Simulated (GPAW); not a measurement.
# 1T-HgBr2 monolayer: work function by functional and basis

Wanted: work functions and dipole of 1T-HgBr2 monolayer, with the cost of each level. Where a layer proves gapped, the work function hangs on where the smearing puts the Fermi level, and the band edges take its place.

Method: GPAW, PAW setups; layer in a repeated cell with vacuum, relaxation of atoms and in-plane cell, in the first sound run; inputs show where later runs differ, in GPAW 26.7.0.

## (1) Set-up

The cell holds 3 atoms: 2 Br and 1 Hg. Cell: a = 3.444 Å, b = 3.444 Å, c = 16.944 Å, α = 90.0°, β = 90.0°, γ = 120.0°. Vacuum lies along c.

## (2) Relaxing the atoms

Forces are removed first; all later runs use this geometry.

The input, run.py:

```python
import json
import numpy as np
from ase import Atoms
from ase.filters import FrechetCellFilter
from ase.optimize import BFGS
from gpaw import GPAW, PW

slab = Atoms(
    ['Br', 'Hg', 'Br'],
    positions=[
        [1.72193, 0.99416, 7.00000],
        [0.00000, 0.00000, 8.47217],
        [-0.00000, 1.98832, 9.94433]],
    cell=[[3.44386, 0.0, 0.0], [-1.72193, 2.98247, 0.0], [0.0, 0.0, 16.9443]],
    pbc=[True, True, True])

slab.calc = GPAW(mode=PW(600), xc='PBE', kpts={'size': (9, 9, 1), 'gamma': True},
                 occupations={'name': 'fermi-dirac', 'width': 0.05}, nbands='160%',
                 convergence={'density': 1e-05}, maxiter=200,
                 symmetry={'tolerance': 1e-3}, txt='slab.txt')
result = {}
# The in-plane cell is free; stress needs a cell that repeats along all three vectors
path = []
opt = BFGS(FrechetCellFilter(slab, mask=[1, 1, 0, 0, 0, 1]), maxstep=0.2)
opt.attach(lambda: path.append((slab.get_potential_energy(), slab.positions.tolist(), slab.get_forces().tolist())))
result['relaxed'] = bool(opt.run(fmax=0.02, steps=45))
result['path'] = path
result['cell'] = slab.cell.tolist()
print('in-plane lattice', slab.cell.cellpar().round(4)[[0, 1, 5]])
energy = slab.get_potential_energy()
fermi = slab.calc.get_fermi_level()
v = slab.calc.get_electrostatic_potential().mean((0, 1)) - fermi
n = slab.calc.get_pseudo_density().mean((0, 1))
L = slab.cell[2, 2]
z = np.arange(len(v)) * L / len(v)
low, high = slab.positions[:, 2].min(), slab.positions[:, 2].max()
below, above = np.interp([low - 4.8, high + 4.8], z, v)
slopes = [np.interp(x, z, np.gradient(v, z)) for x in (low - 4.8, high + 4.8)]
eps = np.array([[slab.calc.get_eigenvalues(k, s) for k in range(len(slab.calc.get_ibz_k_points()))]
                for s in range(slab.calc.get_number_of_spins())]) - fermi
top, bottom = eps[eps < 0].max(), eps[eps > 0].min()
dipole = slab.get_dipole_moment()[2]
print(f'energy {energy:.4f} eV, Fermi level {fermi:.4f} eV, dipole {dipole:.5f} e A')
print(f'potential 4.8 A off the faces, from the Fermi level: lower {below:.4f} eV, upper {above:.4f} eV')
print(f'slope of the potential there: lower {slopes[0]:.5f}, upper {slopes[1]:.5f} eV/A')
print(f'nearest levels on the mesh: {top:.4f} and {bottom:.4f} eV')
print('magnetic moment', round(slab.get_magnetic_moment(), 3))
result.update(energy=energy, fermi=fermi, dipole=dipole, below=below, above=above, slopes=slopes, edges=[top, bottom],
              z=z.tolist(), v=v.tolist(), n=n.tolist(), positions=slab.positions.tolist(),
              forces=slab.get_forces(apply_constraint=False).tolist(), moments=slab.get_magnetic_moments().tolist())
json.dump(result, open('result.json', 'w'))
```

Command:

```
OMP_NUM_THREADS=1 OPENBLAS_NUM_THREADS=1 python run.py
```

The program printed:

```text
Step          Energy          fmax
BFGS:    0       -2.012681        6.702903
BFGS:    1       -3.763925        4.269815
BFGS:    2       -5.133844        1.683805
BFGS:    3       -5.394397        0.765711
BFGS:    4       -5.447277        0.347165
BFGS:    5       -5.457336        0.363155
BFGS:    6       -5.468385        0.413451
BFGS:    7       -5.490027        0.428507
BFGS:    8       -5.518094        0.347269
BFGS:    9       -5.540627        0.165943
BFGS:   10       -5.547241        0.051277
BFGS:   11       -5.547667        0.006600
in-plane lattice [  4.1455   4.1455 120.    ]
energy -5.5477 eV, Fermi level -2.8129 eV, dipole 0.00035 e A
potential 4.8 A off the faces, from the Fermi level: lower 5.9136 eV, upper 5.9125 eV
slope of the potential there: lower 0.00024, upper 0.00030 eV/A
nearest levels on the mesh: -1.1382 and 0.9775 eV
magnetic moment 0.0
```

It took 17 min on 1 thread of Arm Neoverse N1, shared host; peak memory 0.39 GiB.

Numbers from this step:

* dipole along the normal: 3.51e-4 e·Å
* levels nearest the Fermi level on the mesh: -1.138, 0.9775 eV from the Fermi level

The electrostatic potential energy of an electron (without an applied field's), less the Fermi level, planar mean by z:

z (Å), electrostatic potential energy of an electron (without an applied field's), less the Fermi level, planar mean (eV) and a bar from the least value:
```
      0.0        5.9 ##############################
      0.5        5.9 ##############################
      1.0        5.9 ##############################
      1.5        5.9 ##############################
      2.0        5.9 ##############################
      2.5        5.9 ##############################
      3.0        5.9 ##############################
      3.5        5.9 ##############################
      4.0        5.9 ##############################
      4.5        5.9 ##############################
      5.0        5.8 ##############################
      5.5        5.4 #############################
      6.0        3.6 ##########################
      6.5       -3.4 ############
      7.0       -8.6 ###
      7.5       -2.1 ###############
      8.0       -4.7 ##########
      8.5      -10.0 
      9.0       -3.9 ############
      9.5       -2.6 ##############
     10.0       -8.9 ##
     10.5       -2.3 ##############
     11.0        4.0 ##########################
     11.5        5.5 #############################
     12.0        5.8 ##############################
     12.5        5.9 ##############################
     13.0        5.9 ##############################
     13.5        5.9 ##############################
     14.0        5.9 ##############################
     14.5        5.9 ##############################
     15.0        5.9 ##############################
     15.5        5.9 ##############################
     16.0        5.9 ##############################
     16.5        5.9 ##############################
```

The pseudo valence density, planar mean by z:

z (Å), pseudo valence density, planar mean (e/Å³) and a bar from the least value:
```
     0.00       0.00 
     0.53       0.00 
     0.88       0.00 
     1.41       0.00 
     1.77       0.00 
     2.29       0.00 
     2.65       0.00 
     3.18       0.00 
     3.71       0.00 
     4.06       0.00 
     4.59       0.00 
     4.94       0.00 
     5.47       0.02 #
     5.82       0.07 ##
     6.35       0.24 ######
     6.88       0.26 #######
     7.24       0.31 ########
     7.77       0.35 #########
     8.12       0.76 ####################
     8.65       1.12 ##############################
     9.00       0.47 #############
     9.53       0.32 #########
     9.88       0.28 ########
    10.41       0.27 #######
    10.94       0.12 ###
    11.30       0.04 #
    11.83       0.01 
    12.18       0.00 
    12.71       0.00 
    13.06       0.00 
    13.59       0.00 
    14.12       0.00 
    14.47       0.00 
    15.00       0.00 
    15.36       0.00 
    15.89       0.00 
    16.24       0.00 
    16.77       0.00
```

The relaxation lowered the energy of the cell by 3.53 eV (energies extrapolated to zero smearing; the optimiser's log prints free energies). The largest force left on a free atom is 0.0025 eV/Å.

## (3) The slab's potential

The work function is the vacuum plateau of the electrostatic potential less the Fermi level; a dipole layer lets the two faces have plateaus of their own.

This step: GPAW, PAW setups; slab in vacuum (GPAW 26.7.0).

The cell differs from the one that the last finished run ended in (c 16.944 → 17.171 Å).

Edit run.py of step 2 so:

```diff
@@ -3,4 +3,2 @@
 from ase import Atoms
-from ase.filters import FrechetCellFilter
-from ase.optimize import BFGS
 from gpaw import GPAW, PW
@@ -10,21 +8,14 @@
     positions=[
-        [1.72193, 0.99416, 7.00000],
-        [0.00000, 0.00000, 8.47217],
-        [-0.00000, 1.98832, 9.94433]],
-    cell=[[3.44386, 0.0, 0.0], [-1.72193, 2.98247, 0.0], [0.0, 0.0, 16.9443]],
-    pbc=[True, True, True])
+        [2.07273, 1.19669, 7.00000],
+        [-0.00000, -0.00000, 8.58559],
+        [0.00000, 2.39339, 10.17117]],
+    cell=[[4.14546, -0.0, 0.0], [-2.07273, 3.59007, 0.0], [0.0, 0.0, 17.1712]],
+    pbc=[True, True, False])
 
-slab.calc = GPAW(mode=PW(600), xc='PBE', kpts={'size': (9, 9, 1), 'gamma': True},
+slab.calc = GPAW(mode=PW(400), xc='PBE', kpts={'size': (9, 9, 1), 'gamma': True},
                  occupations={'name': 'fermi-dirac', 'width': 0.05}, nbands='160%',
                  convergence={'density': 1e-05}, maxiter=200,
+                 poissonsolver={'dipolelayer': 'xy'},
                  symmetry={'tolerance': 1e-3}, txt='slab.txt')
 result = {}
-# The in-plane cell is free; stress needs a cell that repeats along all three vectors
-path = []
-opt = BFGS(FrechetCellFilter(slab, mask=[1, 1, 0, 0, 0, 1]), maxstep=0.2)
-opt.attach(lambda: path.append((slab.get_potential_energy(), slab.positions.tolist(), slab.get_forces().tolist())))
-result['relaxed'] = bool(opt.run(fmax=0.02, steps=45))
-result['path'] = path
-result['cell'] = slab.cell.tolist()
-print('in-plane lattice', slab.cell.cellpar().round(4)[[0, 1, 5]])
 energy = slab.get_potential_energy()
```

The program printed:

```text
energy -5.4861 eV, Fermi level -2.8638 eV, dipole -0.00031 e A
potential 4.8 A off the faces, from the Fermi level: lower 5.9213 eV, upper 5.9250 eV
slope of the potential there: lower -0.00007, upper 0.00007 eV/A
nearest levels on the mesh: -1.1288 and 0.9849 eV
magnetic moment 0.0
```

It took 50 s on 1 thread; peak memory 0.2 GiB.

Numbers from this step:

| Property | Result |
| --- | --- |
| dipole along the normal | -3.10e-4 e·Å |
| levels nearest the Fermi level on the mesh | -1.129, 0.9849 eV from the Fermi level |
| upper work function | 5.925 eV |
| lower work function | 5.921 eV |
| upper ionisation energy | 7.054 eV |

Table of electrostatic potential energy of an electron (without an applied field's), less the Fermi level, planar mean by z:

```tsv
z (Å)	electrostatic potential energy of an electron (without an applied field's), less the Fermi level, planar mean (eV)
0.0	5.92
0.5	5.92
1.0	5.92
1.5	5.92
2.0	5.92
2.5	5.92
3.0	5.92
3.5	5.92
4.0	5.92
4.5	5.91
5.0	5.85
5.5	5.58
6.0	4.30
6.5	-1.23
7.0	-8.92
7.5	-3.23
8.0	-3.17
8.5	-9.73
9.0	-5.54
9.5	-1.84
10.0	-8.00
10.5	-4.57
11.0	3.13
11.5	5.35
12.0	5.81
12.5	5.90
13.0	5.92
13.5	5.92
14.0	5.92
14.5	5.92
15.0	5.92
15.5	5.93
16.0	5.93
16.5	5.93
17.0	5.92
```

Pseudo valence density, planar mean against z:

```tsv
z (Å)	pseudo valence density, planar mean (e/Å³)
0.00	0
0.64	0
1.07	0
1.72	0
2.36	1.6e-6
3.00	6.9e-6
3.43	2.7e-5
4.08	2.1e-4
4.72	0.00157
5.37	0.0121
5.80	0.0468
6.44	0.232
7.08	0.269
7.51	0.320
8.16	0.616
8.80	1.05
9.44	0.319
9.87	0.307
10.52	0.272
11.16	0.0890
11.59	0.0239
12.23	0.00308
12.88	4.1e-4
13.52	5.6e-5
13.95	1.5e-5
14.60	1.5e-6
15.24	0
15.88	0
16.31	0
16.96	0
```

The layer is gapped, so the Fermi level lies somewhere inside the gap, set by smearing and numerics, and these work functions are no property of the material; the band edges below the vacuum level are. The potential is flat to 7.0e-5 eV/Å where it is read, so the vacuum is wide enough.

## (4) Self-consistent run: xc = "revPBE"

The same geometry under revPBE, to see how far the functional moves the levels against the vacuum.

Edit run.py of step 3 so:

```diff
@@ -14,3 +14,3 @@
 
-slab.calc = GPAW(mode=PW(400), xc='PBE', kpts={'size': (9, 9, 1), 'gamma': True},
+slab.calc = GPAW(mode=PW(400), xc='revPBE', kpts={'size': (9, 9, 1), 'gamma': True},
                  occupations={'name': 'fermi-dirac', 'width': 0.05}, nbands='160%',
```

The program printed:

```text
energy -4.7288 eV, Fermi level -2.7303 eV, dipole -0.00031 e A
potential 4.8 A off the faces, from the Fermi level: lower 5.7868 eV, upper 5.7905 eV
slope of the potential there: lower -0.00007, upper 0.00007 eV/A
nearest levels on the mesh: -1.1916 and 0.9978 eV
magnetic moment 0.0
```

The job ended after 49 s (1 thread; peak memory 0.2 GiB).

This step gave:

| Quantity | Value |
| --- | --- |
| levels nearest the Fermi level on the mesh | -1.192, 0.9978 eV from the Fermi level |
| upper work function | 5.791 eV |
| lower work function | 5.787 eV |
| upper ionisation energy | 6.982 eV |

Table of electrostatic potential energy of an electron (without an applied field's), less the Fermi level, planar mean by z:

z (Å), electrostatic potential energy of an electron (without an applied field's), less the Fermi level, planar mean (eV) and a bar from the least value:
```
        0        5.8 ##############################
        1        5.8 ##############################
        2        5.8 ##############################
        3        5.8 ##############################
        4        5.8 ##############################
        5        5.7 ##############################
        6        4.2 ###########################
        7       -9.1 
        8       -3.3 ############
        9       -5.7 #######
       10       -8.1 ##
       11        3.0 ########################
       12        5.7 ##############################
       13        5.8 ##############################
       14        5.8 ##############################
       15        5.8 ##############################
       16        5.8 ##############################
       17        5.8 ##############################
```

Pseudo valence density, planar mean against z:

z (Å), pseudo valence density, planar mean (e/Å³) and a bar:
```
        3       0.00 
        4       0.00 
        5       0.00 
        6       0.09 ####
        7       0.27 ############
        8       0.44 #####################
        9       0.65 ##############################
       10       0.28 #############
       11       0.14 ######
       12       0.01 
       13       0.00 
       14       0.00
```

Force by atom:

```tsv
atom	x (eV/Å)	y (eV/Å)	z (eV/Å)	size
Br1	0.000	0.000	-0.159	0.159
Hg2	0.000	0.000	0.000	0.000
Br3	0.000	0.000	0.159	0.159
```

The highest filled level lies 1.19 eV under the Fermi level, so the ionisation energy from the upper face is 5.791 + 1.19 = 6.982 eV, against 7.054 eV in the base run.

## (5) Self-consistent run: xc = "RPBE"

The same geometry under RPBE, to see how far the functional moves the levels against the vacuum.

Edit run.py of step 4 so:

```diff
@@ -14,3 +14,3 @@
 
-slab.calc = GPAW(mode=PW(400), xc='revPBE', kpts={'size': (9, 9, 1), 'gamma': True},
+slab.calc = GPAW(mode=PW(400), xc='RPBE', kpts={'size': (9, 9, 1), 'gamma': True},
                  occupations={'name': 'fermi-dirac', 'width': 0.05}, nbands='160%',
```

The program printed:

```text
energy -4.6679 eV, Fermi level -2.6788 eV, dipole -0.00031 e A
potential 4.8 A off the faces, from the Fermi level: lower 5.7468 eV, upper 5.7505 eV
slope of the potential there: lower -0.00007, upper 0.00007 eV/A
nearest levels on the mesh: -1.2421 and 0.9570 eV
magnetic moment 0.0
```

It took 50 s on 1 thread; peak memory 0.2 GiB.

This step gave:

| Property | Result |
| --- | --- |
| dipole along the normal | -3.09e-4 e·Å |
| levels nearest the Fermi level on the mesh | -1.242, 0.9570 eV from the Fermi level |
| upper work function | 5.751 eV |
| lower work function | 5.747 eV |
| upper ionisation energy | 6.993 eV |

Table of electrostatic potential energy of an electron (without an applied field's), less the Fermi level, planar mean by z:

```tsv
z (Å)	electrostatic potential energy of an electron (without an applied field's), less the Fermi level, planar mean (eV)
0.0	5.75
0.5	5.75
1.0	5.75
1.5	5.75
2.0	5.75
2.5	5.75
3.0	5.75
3.5	5.75
4.0	5.74
4.5	5.73
5.0	5.67
5.5	5.40
6.0	4.11
6.5	-1.42
7.0	-9.12
7.5	-3.44
8.0	-3.39
8.5	-9.95
9.0	-5.76
9.5	-2.05
10.0	-8.21
10.5	-4.77
11.0	2.95
11.5	5.17
12.0	5.63
12.5	5.72
13.0	5.74
13.5	5.75
14.0	5.75
14.5	5.75
15.0	5.75
15.5	5.75
16.0	5.75
16.5	5.75
17.0	5.75
```

The highest filled level lies 1.24 eV under the Fermi level, so the ionisation energy from the upper face is 5.751 + 1.24 = 6.993 eV, against 7.054 eV in the base run.

## (6) Self-consistent run: xc = "LDA"

The same geometry under LDA, to see how far the functional moves the levels against the vacuum.

Edit run.py of step 5 so:

```diff
@@ -14,3 +14,3 @@
 
-slab.calc = GPAW(mode=PW(400), xc='RPBE', kpts={'size': (9, 9, 1), 'gamma': True},
+slab.calc = GPAW(mode=PW(400), xc='LDA', kpts={'size': (9, 9, 1), 'gamma': True},
                  occupations={'name': 'fermi-dirac', 'width': 0.05}, nbands='160%',
```

The program printed:

```text
energy -7.0130 eV, Fermi level -3.1978 eV, dipole -0.00031 e A
potential 4.8 A off the faces, from the Fermi level: lower 6.2285 eV, upper 6.2323 eV
slope of the potential there: lower -0.00006, upper 0.00006 eV/A
nearest levels on the mesh: -1.0170 and 0.9272 eV
magnetic moment 0.0
```

Wall time 47 s (1 thread); peak memory 0.2 GiB.

This step gave:

```yaml
dipole_along_the_normal: -3.10e-4 e·Å
levels_nearest_the_fermi_level_on_the_mesh: -1.017, 0.9272 eV from the Fermi level
upper_work_function: 6.232 eV
lower_work_function: 6.229 eV
upper_ionisation_energy: 7.249 eV
```

Table of electrostatic potential energy of an electron (without an applied field's), less the Fermi level, planar mean by z:

```tsv
z (Å)	electrostatic potential energy of an electron (without an applied field's), less the Fermi level, planar mean (eV)
0.0	6.23
0.5	6.23
1.0	6.23
1.5	6.23
2.0	6.23
2.5	6.23
3.0	6.23
3.5	6.23
4.0	6.23
4.5	6.21
5.0	6.16
5.5	5.90
6.0	4.61
6.5	-0.892
7.0	-8.52
7.5	-2.81
8.0	-2.73
8.5	-9.30
9.0	-5.10
9.5	-1.41
10.0	-7.60
10.5	-4.22
11.0	3.45
11.5	5.66
12.0	6.12
12.5	6.21
13.0	6.23
13.5	6.23
14.0	6.23
14.5	6.23
15.0	6.23
15.5	6.23
16.0	6.23
16.5	6.23
17.0	6.23
```

The highest filled level lies 1.02 eV under the Fermi level, so the ionisation energy from the upper face is 6.232 + 1.02 = 7.249 eV, against 7.054 eV in the base run.

## (7) OptPBE vdW: xc = "optPBE-vdW"

The same geometry under optPBE-vdW, to see how far the functional moves the levels against the vacuum (the van der Waals functionals take revPBE setups).

Edit run.py of step 6 so:

```diff
@@ -14,3 +14,3 @@
 
-slab.calc = GPAW(mode=PW(400), xc='LDA', kpts={'size': (9, 9, 1), 'gamma': True},
+slab.calc = GPAW(mode=PW(400), xc='optPBE-vdW', kpts={'size': (9, 9, 1), 'gamma': True},
                  occupations={'name': 'fermi-dirac', 'width': 0.05}, nbands='160%',
```

The program printed:

```text
energy -45.5952 eV, Fermi level -3.0465 eV, dipole -0.00031 e A
potential 4.8 A off the faces, from the Fermi level: lower 6.1582 eV, upper 6.1619 eV
slope of the potential there: lower -0.00009, upper 0.00009 eV/A
nearest levels on the mesh: -1.1141 and 0.9874 eV
magnetic moment 0.0
```

Elapsed: 67 s, on 1 thread; peak memory 0.37 GiB.

This step gave:

```
dipole along the normal                    : -3.09e-4 e·Å
levels nearest the Fermi level on the mesh : -1.114, 0.9874 eV from the Fermi level
upper work function                        : 6.162 eV
lower work function                        : 6.158 eV
upper ionisation energy                    : 7.276 eV
```

The highest filled level lies 1.11 eV under the Fermi level, so the ionisation energy from the upper face is 6.162 + 1.11 = 7.276 eV, against 7.054 eV in the base run.

## (8) Self-consistent run: xc = "vdW-DF2"

The same geometry under vdW-DF2, to see how far the functional moves the levels against the vacuum (the van der Waals functionals take revPBE setups).

Edit run.py of step 7 so:

```diff
@@ -14,3 +14,3 @@
 
-slab.calc = GPAW(mode=PW(400), xc='optPBE-vdW', kpts={'size': (9, 9, 1), 'gamma': True},
+slab.calc = GPAW(mode=PW(400), xc='vdW-DF2', kpts={'size': (9, 9, 1), 'gamma': True},
                  occupations={'name': 'fermi-dirac', 'width': 0.05}, nbands='160%',
```

The program printed:

```text
energy -305.1832 eV, Fermi level -3.2079 eV, dipole -0.00031 e A
potential 4.8 A off the faces, from the Fermi level: lower 6.3729 eV, upper 6.3766 eV
slope of the potential there: lower -0.00014, upper 0.00014 eV/A
nearest levels on the mesh: -1.0085 and 0.9327 eV
magnetic moment 0.0
```

Elapsed: 60 s, on 1 thread; peak memory 0.37 GiB.

This step gave:

| Item | Value |
| --- | --- |
| dipole along the normal | -3.10e-4 e·Å |
| levels nearest the Fermi level on the mesh | -1.009, 0.9327 eV from the Fermi level |
| upper work function | 6.377 eV |
| lower work function | 6.373 eV |
| upper ionisation energy | 7.385 eV |

The highest filled level lies 1.01 eV under the Fermi level, so the ionisation energy from the upper face is 6.377 + 1.01 = 7.385 eV, against 7.054 eV in the base run.

[end of part 1 of 2]

[Logs are printed without paths, hosts, clocks, repeated set-up lines and the standing remarks that a program may print on its own settings, such as how far it seeks lower states.]

[Hosts, paths, dates, database ids (printed as entryN), source tags and the programs' standing remarks are cut or masked in the printed files.]
